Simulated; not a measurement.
# Barriers and T(E) in SiC/Be2C/ZrN, part 4 of 5

Aim: where the metal's Fermi level sits in the semiconductor's gap in SiC/Be2C/ZrN, and what the stack passes. The semiconductor is SiC zinc blende(111), undoped, with its far face capped by hydrogen, and the metal is ZrN rock salt(111), with Be2C fluorite(111) between them (whole trilayers). After relaxation the nearest pair at the metal is Zr–Be at 2.57 Å, at a slant. The common net has a side of 3.079 Å, which strains the semiconductor by -0.6 %, the layer between by +0.6 % and the metal by -5.3 %, against typed lattice constants near PBE's. The first steps treat the bulk crystals alone.

PBE DFT, plane waves, PAW files (the session's first sound run).

So far. Step 4 (Relaxation): The largest force component on a free atom ends at 0.0100 eV/Å. At one or more of this run's solves the program warned of density in the dipole ramp over its bound, where dipole, forces and levels can be off. Step 5 (T(E) from the semiconductor into the metal, atomic …): The semiconductor's channels close between -0.90 and +0.45 eV.

## Step 6: The contact's transmission, atomic planes in the barrier 9, gap between the electrodes 10.3 Å

Level of this step: PBE DFT, plane waves, PAW files; ballistic transmission by layer matching between semi-infinite leads.

System of this step: SiC/Be2C/ZrN. The cell holds 37 atoms: 10 C, 7 Si, 6 Be, 7 Zr, 6 N and 1 H. Cell: a = 3.079 Å, b = 3.079 Å, c = 57.869 Å, α = 90.0°, β = 90.0°, γ = 120.0°. Regions: left electrode, 14 atoms (7 C and 7 Si); barrier, 9 atoms (6 Be and 3 C); right electrode, 13 atoms (7 Zr and 6 N). Vacuum lies along c.

A thicker layer between them.

Contents of input.yaml:

```yaml
crystal:
  lattice:
    - [3.079, 0.0, 0.0]
    - [-1.5395, 2.6664922183, 0.0]
    - [0.0, 0.0, 57.8694639417]
  atoms:
    - { symbol: C, position: [0.66666667, 0.33333333, 0.1399701924] }
    - { symbol: Si, position: [0.0, 0.0, 0.1509657606] }
    - { symbol: C, position: [0.0, 0.0, 0.1837179787] }
    - { symbol: Si, position: [0.33333333, 0.66666667, 0.194713547] }
    - { symbol: C, position: [0.33333333, 0.66666667, 0.227465765] }
    - { symbol: Si, position: [0.66666667, 0.33333333, 0.2384613333] }
    - { symbol: C, position: [0.66666667, 0.33333333, 0.2712135514] }
    - { symbol: Si, position: [0.0, 0.0, 0.2822091196] }
    - { symbol: C, position: [0.0, 0.0, 0.3149613377] }
    - { symbol: Si, position: [0.33333333, 0.66666667, 0.325956906] }
    - { symbol: C, position: [0.33333333, 0.66666667, 0.3587091241] }
    - { symbol: Si, position: [0.66666667, 0.33333333, 0.3697046923] }
    - { symbol: C, position: [0.66666667, 0.33333333, 0.4025226775] }
    - { symbol: Si, position: [0.0, 0.0, 0.4133768805] }
    - { symbol: Be, position: [0.33333333, 0.66666667, 0.4527008734] }
    - { symbol: C, position: [0.66666667, 0.33333333, 0.4645992563] }
    - { symbol: Be, position: [0.0, 0.0, 0.4723534917] }
    - { symbol: Be, position: [0.66666667, 0.33333333, 0.4959972407] }
    - { symbol: C, position: [0.0, 0.0, 0.5086630604] }
    - { symbol: Be, position: [0.33333333, 0.66666667, 0.5170613181] }
    - { symbol: Be, position: [0.0, 0.0, 0.5399855035] }
    - { symbol: C, position: [0.33333333, 0.66666667, 0.5536299302] }
    - { symbol: Be, position: [0.66666667, 0.33333333, 0.5592916484] }
    - { symbol: Zr, position: [0.0, 0.0, 0.591343216] }
    - { symbol: "N", position: [0.33333333, 0.66666667, 0.6154828798] }
    - { symbol: Zr, position: [0.66666667, 0.33333333, 0.6397358049] }
    - { symbol: "N", position: [0.0, 0.0, 0.663666035] }
    - { symbol: Zr, position: [0.33333333, 0.66666667, 0.687596265] }
    - { symbol: "N", position: [0.66666667, 0.33333333, 0.711526495] }
    - { symbol: Zr, position: [0.0, 0.0, 0.7354567251] }
    - { symbol: "N", position: [0.33333333, 0.66666667, 0.7593869551] }
    - { symbol: Zr, position: [0.66666667, 0.33333333, 0.7833171852] }
    - { symbol: "N", position: [0.0, 0.0, 0.8072474152] }
    - { symbol: Zr, position: [0.33333333, 0.66666667, 0.8311776453] }
    - { symbol: "N", position: [0.66666667, 0.33333333, 0.8551078753] }
    - { symbol: Zr, position: [0.0, 0.0, 0.8790381054] }
    - { symbol: H, position: [0.66666667, 0.33333333, 0.1209618946] }
kpoints:
  mp_grid: { grid: [12, 12, 1] }
scf:
  occupations: { method: fermi_dirac, width: 0.1 }
  max_iter: 150
hamiltonian:
  xc: pbe
efield:
  axis: 3
  dipole_correction: true
output:
  transmission:
    kmesh: [18, 18]
    e_range: [-2.5, 2.5]
    de: 0.05
    leads: [[5, 7], [29, 31]]
  dos: { projected: true, e_range: [-6, 5], de: 0.05 }
  write_potential: true
  write_density: true
  volumetric_format: npy
```

Command:

```
$ dft run input.yaml --threads 4 --pin off --max-ram 16384MiB --backend cpu --events-out ev --progress --plain --runs-dir out
```

Numbers of over 12 decimals in the logs are rounded to 6 here.

Log:

```text
[...]
Crystal: 37 atoms, lattice volume = 475.116 Å³
Basis set: ecut = 420 eV, 9241 PW (Γ)
Bands: 135, of which v1, the nominal top of the filled ones, is band 98 counted from 1 (97 counted from 0)
Symmetry: 6 space group operations
[...]
k-points: 19 of 144 (time reversal used)
[...]
SCF iter   1: F=—  HF=-39145.311637 eV  |F-HF|=—  |Δ(HF+E_count)|=         —  Δρ=1.26e-2  dr2=9.60e1  ethr=1.77e-3  p=-0.195 e·Å  D=-7.42e-2 V/Å  ΔV_dip=4.29 eV  dr2_dipole=1.44e2  V_vac-E_F(+/−)=5.58/1.36 eV  ⟨swp⟩=10.1  Hψ=15257  notcnv=0  defer=133
[...]
SCF iter  14: F=-39144.543158 eV  HF=-39144.543158 eV  |F-HF|=6.01e-8  |Δ(HF+E_count)|=   1.78e-9  Δρ=1.72e-6  dr2=6.02e-8  ethr=5.13e-11  p=-0.057 e·Å  D=-2.16e-2 V/Å  ΔV_dip=1.25 eV  dr2_dipole=2.25e-8  V_vac-E_F(+/−)=4.47/3.25 eV  ⟨swp⟩=17.9  Hψ=13250  notcnv=0
[...]
SCF 1 converged in 14 iterations: F = -39144.543158 eV  dr2 = 6.02e-8
[...]
transmission: 189 of 1887 steps passed
transmission: 378 of 1887 steps passed
[...]
transmission: 1887 of 1887 steps passed
[...]
SCF converged after 14 iterations
Free energy (F): -39144.543158 eV
[...]
Internal energy: -39144.307475 eV  (E = F + TS)
E sigma→0 (E₀):  -39144.425317 eV
Entropy (-TS):   -0.235683 eV (-6.370 meV/atom)
Fermi energy:    9.719420 eV
Dipole field:    D = -0.021453 V/Å  (p = -0.056329 e·Å, saw-weighted, corrected)
Work function:   Φ+ = 4.4697 eV (in doubt: plateau slope 2.0e-1 eV/Å)   Φ− = 3.2579 eV
[...]
--- Band table (eV; the first three rows and the last of 19) ---
  k-point 0: bands = [... 94 lower, 9.0739, 9.4530, 9.7993, 9.7993, 10.0475, 10.1520, 10.1520, 10.2208, ... 33 higher]
  k-point 1: bands = [... 94 lower, 9.0209, 9.3449, 9.6833, 9.9241, 9.9892, 10.1854, 10.2417, 10.2960, ... 33 higher]
  k-point 2: bands = [... 94 lower, 8.6721, 9.0525, 9.4829, 9.8188, 10.1232, 10.2693, 10.3951, 10.5485, ... 33 higher]
  k-point 18: bands = [... 94 lower, 9.5779, 9.6985, 10.6930, 10.7684, 10.8116, 10.8149, 10.9045, 10.9679, ... 33 higher]
--- Transmission ---
  basis      : 73 plane waves across, 51 finite elements along
  points     : 37, standing for a mesh of 18 x 18
[...]
channels       : 0.000000e0 a spin
[...]
slowest decay  : 0.1648 /Å at (0.5000, 0.0000)
[...]
channels       : 1.092593e0 a spin
[...]
slowest decay  : 0.0562 /Å at (0.3333, 0.2778)
  junction   : crystal 0 to crystal 1, 16.96 to 42.38 Å
    transmission   : 0.000000e0 a spin
[...]
```

It took 3.3 min on 4 threads of Arm Neoverse V1, shared host; peak memory 2.5 GiB; 13 min of CPU time.

Numbers from this step:

```yaml
free_energy: -39144.5432 eV
fermi_energy: 9.719 eV
channels_of_the_upper_lead: 1.093
potential_step_in_the_lower_lead: 5.4 meV
potential_step_in_the_upper_lead: 54 meV
```

One spin. Table of transmission, zone mean by energy, zero at the Fermi level:

| energy (eV) | transmission, zone mean |
| --- | --- |
| -2.50 | 0.0353 |
| -2.45 | 0.0492 |
| -2.35 | 0.0330 |
| -2.15 | 0.0261 |
| -2.00 | 0.0501 |
| -1.80 | 0.00857 |
| -1.65 | 0.00909 |
| -1.50 | 0.0265 |
| -1.45 | 0.0232 |
| -1.30 | 0.00877 |
| -1.10 | 0.00305 |
| -0.95 | 0 |
| -0.80 | 0 |
| -0.60 | 0 |
| -0.45 | 0 |
| -0.25 | 0 |
| -0.10 | 0 |
| 0.00 | 0 |
| 0.10 | 0 |
| 0.25 | 0 |
| 0.45 | 2.3e-4 |
| 0.60 | 0.00113 |
| 0.80 | 0.00430 |
| 0.95 | 0.00897 |
| 1.10 | 0.0179 |
| 1.30 | 0.0448 |
| 1.45 | 0.0810 |
| 1.65 | 0.119 |
| 1.80 | 0.169 |
| 1.95 | 0.100 |
| 2.00 | 0.0811 |
| 2.15 | 0.0340 |
| 2.35 | 0.0297 |
| 2.50 | 0.0351 |

One spin. The open channels, zone mean by energy, zero at the Fermi level:

| energy (eV) | lower lead | upper lead |
| --- | --- | --- |
| -2.50 | 1.52 | 0.201 |
| -2.35 | 1.37 | 0.231 |
| -2.25 | 1.37 | 0.25 |
| -2.10 | 1.15 | 0.324 |
| -1.95 | 0.972 | 0.417 |
| -1.80 | 0.769 | 0.417 |
| -1.70 | 0.676 | 0.454 |
| -1.55 | 0.528 | 0.565 |
| -1.40 | 0.435 | 0.620 |
| -1.30 | 0.306 | 0.660 |
| -1.15 | 0.176 | 0.716 |
| -1.00 | 0.0463 | 0.790 |
| -0.90 | 0 | 0.864 |
| -0.75 | 0 | 0.957 |
| -0.60 | 0 | 0.957 |
| -0.45 | 0 | 1.01 |
| -0.35 | 0 | 1.01 |
| -0.20 | 0 | 1.05 |
| -0.05 | 0 | 1.01 |
| 0.00 | 0 | 1.09 |
| 0.05 | 0 | 1.15 |
| 0.20 | 0 | 1.26 |
| 0.35 | 0 | 1.44 |
| 0.45 | 0.00926 | 1.44 |
| 0.60 | 0.0278 | 1.52 |
| 0.75 | 0.0648 | 1.57 |
| 0.90 | 0.102 | 1.61 |
| 1.00 | 0.120 | 1.59 |
| 1.15 | 0.176 | 1.52 |
| 1.30 | 0.176 | 1.67 |
| 1.40 | 0.213 | 1.69 |
| 1.55 | 0.306 | 1.78 |
| 1.70 | 0.306 | 1.69 |
| 1.80 | 0.343 | 1.69 |
| 1.95 | 0.361 | 1.69 |
| 2.10 | 0.472 | 1.77 |
| 2.25 | 0.509 | 1.85 |
| 2.35 | 0.565 | 1.79 |
| 2.50 | 0.602 | 1.74 |

Projected DOS an atom over height of the atomic layer and energy from the Fermi level. Layers: H C Si C Si C Si C Si C Si C Si C Si Be BeC Be C Be Be BeC Zr N Zr N Zr N Zr N Zr N Zr N Zr; projections on atoms miss part of the total, and the computed bands can run out at the top of the range; a column is the mean of 3 neighbouring layers, the last of those left over.

Ten even steps from '0' (0.00 states/eV) to '9' (1.63 states/eV), each cell a mean:
```
111110036353
111110037473
112110025356
100010044254
001010034344
000010024245
000000034233
000000023132
000000022123
000010012125
000020012115
000010011113
010100010012
121210021011
132321110000
232321100000
232320110100
132320122222
132321243534
222220158987
221221155756
221210144444
```
Columns: height of the atomic layer (Å) from 7.95 to 50.2 (not evenly spaced); rows upwards: energy from the Fermi level (eV) from -6 to 5.

The semiconductor's channels close between -0.95 and +0.45 eV. In the worse lead the potential repeats within 54 meV, which the program flags as too much for a lead, so the metal lead, which has this step, is on the short side. At one or more of this run's solves the program warned of density in the dipole ramp over its bound, where dipole, forces and levels can be off.

## Step 7: The contact's transmission, atomic planes in the barrier 12, gap between the electrodes 12.84 Å

System of this step: SiC/Be2C/ZrN. The cell holds 40 atoms: 11 C, 7 Si, 8 Be, 7 Zr, 6 N and 1 H. Its edges and angles: a = 3.079 Å, b = 3.079 Å, c = 60.415 Å, α = 90.0°, β = 90.0°, γ = 120.0°. Regions: left electrode, 14 atoms (7 C and 7 Si); barrier, 12 atoms (8 Be and 4 C); right electrode, 13 atoms (7 Zr and 6 N). Vacuum lies along c.

A thicker layer between them.

Contents of input.yaml:

```yaml
crystal:
  lattice:
    - [3.079, 0.0, 0.0]
    - [-1.5395, 2.6664922183, 0.0]
    - [0.0, 0.0, 60.4150411331]
  atoms:
    - { symbol: C, position: [0.66666667, 0.33333333, 0.1340725728] }
    - { symbol: Si, position: [0.0, 0.0, 0.1446048447] }
    - { symbol: C, position: [0.0, 0.0, 0.1759770538] }
    - { symbol: Si, position: [0.33333333, 0.66666667, 0.1865093257] }
    - { symbol: C, position: [0.33333333, 0.66666667, 0.2178815348] }
    - { symbol: Si, position: [0.66666667, 0.33333333, 0.2284138067] }
    - { symbol: C, position: [0.66666667, 0.33333333, 0.2597860158] }
    - { symbol: Si, position: [0.0, 0.0, 0.2703182877] }
    - { symbol: C, position: [0.0, 0.0, 0.3016904968] }
    - { symbol: Si, position: [0.33333333, 0.66666667, 0.3122227688] }
    - { symbol: C, position: [0.33333333, 0.66666667, 0.3435949779] }
    - { symbol: Si, position: [0.66666667, 0.33333333, 0.3541272498] }
    - { symbol: C, position: [0.66666667, 0.33333333, 0.3855624549] }
    - { symbol: Si, position: [0.0, 0.0, 0.395959318] }
    - { symbol: Be, position: [0.33333333, 0.66666667, 0.4336264013] }
    - { symbol: C, position: [0.66666667, 0.33333333, 0.4450234479] }
    - { symbol: Be, position: [0.0, 0.0, 0.4524509599] }
    - { symbol: Be, position: [0.66666667, 0.33333333, 0.4750984837] }
    - { symbol: C, position: [0.0, 0.0, 0.4872306313] }
    - { symbol: Be, position: [0.33333333, 0.66666667, 0.4952750299] }
    - { symbol: Be, position: [0.0, 0.0, 0.5172333088] }
    - { symbol: C, position: [0.33333333, 0.66666667, 0.5293654564] }
    - { symbol: Be, position: [0.66666667, 0.33333333, 0.537409855] }
    - { symbol: Be, position: [0.33333333, 0.66666667, 0.5593681339] }
    - { symbol: C, position: [0.66666667, 0.33333333, 0.572437655] }
    - { symbol: Be, position: [0.0, 0.0, 0.5778608177] }
    - { symbol: Zr, position: [0.33333333, 0.66666667, 0.6085618981] }
    - { symbol: "N", position: [0.66666667, 0.33333333, 0.6316844414] }
    - { symbol: Zr, position: [0.0, 0.0, 0.6549154738] }
    - { symbol: "N", position: [0.33333333, 0.66666667, 0.6778374077] }
    - { symbol: Zr, position: [0.66666667, 0.33333333, 0.7007593417] }
    - { symbol: "N", position: [0.0, 0.0, 0.7236812757] }
    - { symbol: Zr, position: [0.33333333, 0.66666667, 0.7466032097] }
    - { symbol: "N", position: [0.66666667, 0.33333333, 0.7695251437] }
    - { symbol: Zr, position: [0.0, 0.0, 0.7924470777] }
    - { symbol: "N", position: [0.33333333, 0.66666667, 0.8153690117] }
    - { symbol: Zr, position: [0.66666667, 0.33333333, 0.8382909457] }
    - { symbol: "N", position: [0.0, 0.0, 0.8612128796] }
    - { symbol: Zr, position: [0.33333333, 0.66666667, 0.8841348136] }
    - { symbol: H, position: [0.66666667, 0.33333333, 0.1158651864] }
kpoints:
  mp_grid: { grid: [12, 12, 1] }
scf:
  occupations: { method: fermi_dirac, width: 0.1 }
  max_iter: 150
hamiltonian:
  xc: pbe
efield:
  axis: 3
  dipole_correction: true
output:
  transmission:
    kmesh: [18, 18]
    e_range: [-2.5, 2.5]
    de: 0.05
    leads: [[5, 7], [32, 34]]
  dos: { projected: true, e_range: [-6, 5], de: 0.05 }
  write_potential: true
  write_density: true
  volumetric_format: npy
```

Log:

```text
[...]
Crystal: 40 atoms, lattice volume = 496.015 Å³
Basis set: ecut = 420 eV, 9657 PW (Γ)
Bands: 142, of which v1, the nominal top of the filled ones, is band 102 counted from 1 (101 counted from 0)
Symmetry: 6 space group operations
[...]
k-points: 19 of 144 (time reversal used)
[...]
points     : 37, standing for a mesh of 18 x 18
[...]
channels       : 0.000000e0 a spin
[...]
slowest decay  : 0.1657 /Å at (0.5000, 0.0000)
[...]
channels       : 1.092593e0 a spin
[...]
slowest decay  : 0.0542 /Å at (0.3333, 0.2778)
  junction   : crystal 0 to crystal 1, 16.96 to 44.93 Å
    transmission   : 0.000000e0 a spin
[...]
[key lines of the parts left out:]
SCF converged after 14 iterations
Free energy (F): -39581.592735 eV
Fermi energy:    9.723119 eV
Dipole field:    D = -0.020378 V/Å  (p = -0.055858 e·Å, saw-weighted, corrected)
Work function:   Φ+ = 4.4370 eV (in doubt: plateau slope 3.5e-1 eV/Å)   Φ− = 3.2638 eV
```

Run time: 3.6 min. Hardware: 4 threads; peak memory 2.7 GiB; 14 min of CPU time.

The semiconductor's channels close between -0.95 and +0.45 eV. In the worse lead the potential repeats within 54 meV, which the program flags as too much for a lead, so the metal lead, which has this step, is on the short side. At one or more of this run's solves the program warned of density in the dipole ramp over its bound, where dipole, forces and levels can be off.

## Step 8: Comparing the runs

Times are for 4 threads of Arm Neoverse V1, shared host. The runs compared:

| no. | gap between the electrodes (Å) | potential step in the lower lead (meV) | time | memory (GiB) |
| --- | --- | --- | --- | --- |
| 1 | 7.75 | 2.5 | 3.2 min | 2.3 |
| 2 | 10.3 | 5.4 | 3.3 min | 2.5 |
| 3 | 12.84 | 7.3 | 3.6 min | 2.7 |

The runs together. Table of transmission, zone mean by energy, zero at the Fermi level:

| energy (eV) | 7.75 | 10.3 | 12.84 |
| --- | --- | --- | --- |
| -2.50 | 0.0131 | 0.0353 | 0.00283 |
| -2.45 | 0.0273 | 0.0492 | 0.0308 |
| -2.35 | 0.0160 | 0.0330 | 0.0121 |
| -2.25 | 0.00874 | 0.0309 | 0.00948 |
| -2.10 | 0.00413 | 0.0141 | 0.0219 |
| -2.05 | 0.0233 | 0.0455 | 0.0498 |
| -1.95 | 0.0142 | 0.0462 | 0.0461 |
| -1.80 | 0.00593 | 0.00857 | 0.0219 |
| -1.70 | 0.00758 | 0.0103 | 0.0590 |
| -1.55 | 0.0116 | 0.0146 | 0.0157 |
| -1.50 | 0.0209 | 0.0265 | 0.0256 |
| -1.40 | 0.0193 | 0.0164 | 0.0456 |
| -1.30 | 0.0114 | 0.00877 | 0.0154 |
| -1.15 | 0.00397 | 8.3e-4 | 0.00111 |
| -1.00 | 0.00117 | 0.00122 | 7.5e-4 |
| -0.90 | 0 | 0 | 0 |
| -0.75 | 0 | 0 | 0 |
| -0.60 | 0 | 0 | 0 |
| -0.45 | 0 | 0 | 0 |
| -0.35 | 0 | 0 | 0 |
| -0.20 | 0 | 0 | 0 |
| -0.05 | 0 | 0 | 0 |
| 0.00 | 0 | 0 | 0 |
| 0.05 | 0 | 0 | 0 |
| 0.20 | 0 | 0 | 0 |
| 0.35 | 0 | 0 | 0 |
| 0.45 | 5.1e-5 | 2.3e-4 | 1.0e-4 |
| 0.60 | 0.00202 | 0.00113 | 7.3e-4 |
| 0.75 | 0.00576 | 0.00350 | 0.00286 |
| 0.90 | 0.00825 | 0.00672 | 0.00768 |
| 1.00 | 0.0139 | 0.0113 | 0.0154 |
| 1.15 | 0.0195 | 0.0226 | 0.0337 |
| 1.30 | 0.0259 | 0.0448 | 0.0435 |
| 1.40 | 0.0313 | 0.0681 | 0.0454 |
| 1.55 | 0.0432 | 0.104 | 0.0571 |
| 1.70 | 0.0555 | 0.128 | 0.0309 |
| 1.80 | 0.0710 | 0.169 | 0.0301 |
| 1.95 | 0.0918 | 0.100 | 0.0193 |
| 2.00 | 0.0979 | 0.0811 | 0.0165 |
| 2.10 | 0.0807 | 0.0344 | 0.0139 |
| 2.25 | 0.123 | 0.0327 | 0.0110 |
| 2.35 | 0.131 | 0.0297 | 0.0108 |
| 2.50 | 0.116 | 0.0351 | 0.0150 |

(Part 4 of 5 ends here.)

[Logs are printed without paths, hosts, clocks, repeated set-up lines and the standing remarks that a program may print on its own settings, such as how far it seeks lower states.]

[Hosts, paths, dates, database ids (printed as entryN), source tags and the programs' standing remarks are cut or masked in the printed files.]
